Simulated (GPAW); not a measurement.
Computed results, one entry a study.

### Screening of a field by Li/Ta(110)

The cell holds 5 atoms: 4 Ta and 1 Li. Cell: a = 2.867 Å, b = 2.867 Å, c = 28.151 Å, α = 90.0°, β = 90.0°, γ = 70.5°. Vacuum lies along c.

```xyz
5
Lattice="2.3405 -1.6550 0.0000 2.3405 1.6550 0.0000 0.0000 0.0000 28.1506" Properties=species:S:1:pos:R:3
Ta    0.0000    0.0000    9.0000
Ta    2.3405    0.0000   11.3405
Ta    0.0000    0.0000   13.6802
Ta    2.3405    0.0000   15.9483
Li    2.3405    0.0000   18.7003
```

* method: GPAW, PAW setups; slab in vacuum (and 2 further levels or steps)
* program: GPAW 26.7.0
* settings of one run: mode pw, cutoff 400 eV, PBE, k mesh (12, 12), fermi-dirac smearing, smearing width 0.1 eV, nbands 300, dipole on, probe 6.8 Å
* cost: 9 runs, 3.1 h in all on 1 thread of Intel Xeon Platinum 8259CL at 2.50GHz (Skylake/Cascade Lake), shared host (the runs of this entry)
* notes: The in-plane lattice was kept as typed, which isn’t the functional’s own and leaves some strain; spin-orbit coupling and temperature are left out.
* work function, upper and lower face: 3.661 and 4.803 eV
* dipole along the normal: 0.0488 e Å
* induced dipole per field: 0.607 e Å per V/Å
* out-of-plane polarisability per area, α/(ε0 A): 14.2 Å

The field induces 0.607 e Å per V/Å, a polarisable thickness α/(ε0 A) of 14.2 Å beside 9.70 Å between the outermost nuclei. A perfect conductor would give the distance between its two image planes; a dielectric of thickness t gives t(1 - 1/ε). The two faces differ by 1.1 eV, the step that the slab's dipole makes (e p/(ε0 A) gives 1.1 eV), so the dipole layer is needed.

[Logs are printed without paths, hosts, clocks, repeated set-up lines and the standing remarks that a program may print on its own settings, such as how far it seeks lower states.]

[Hosts, paths, dates, database ids (printed as entryN), source tags and the programs' standing remarks are cut or masked in the printed files.]
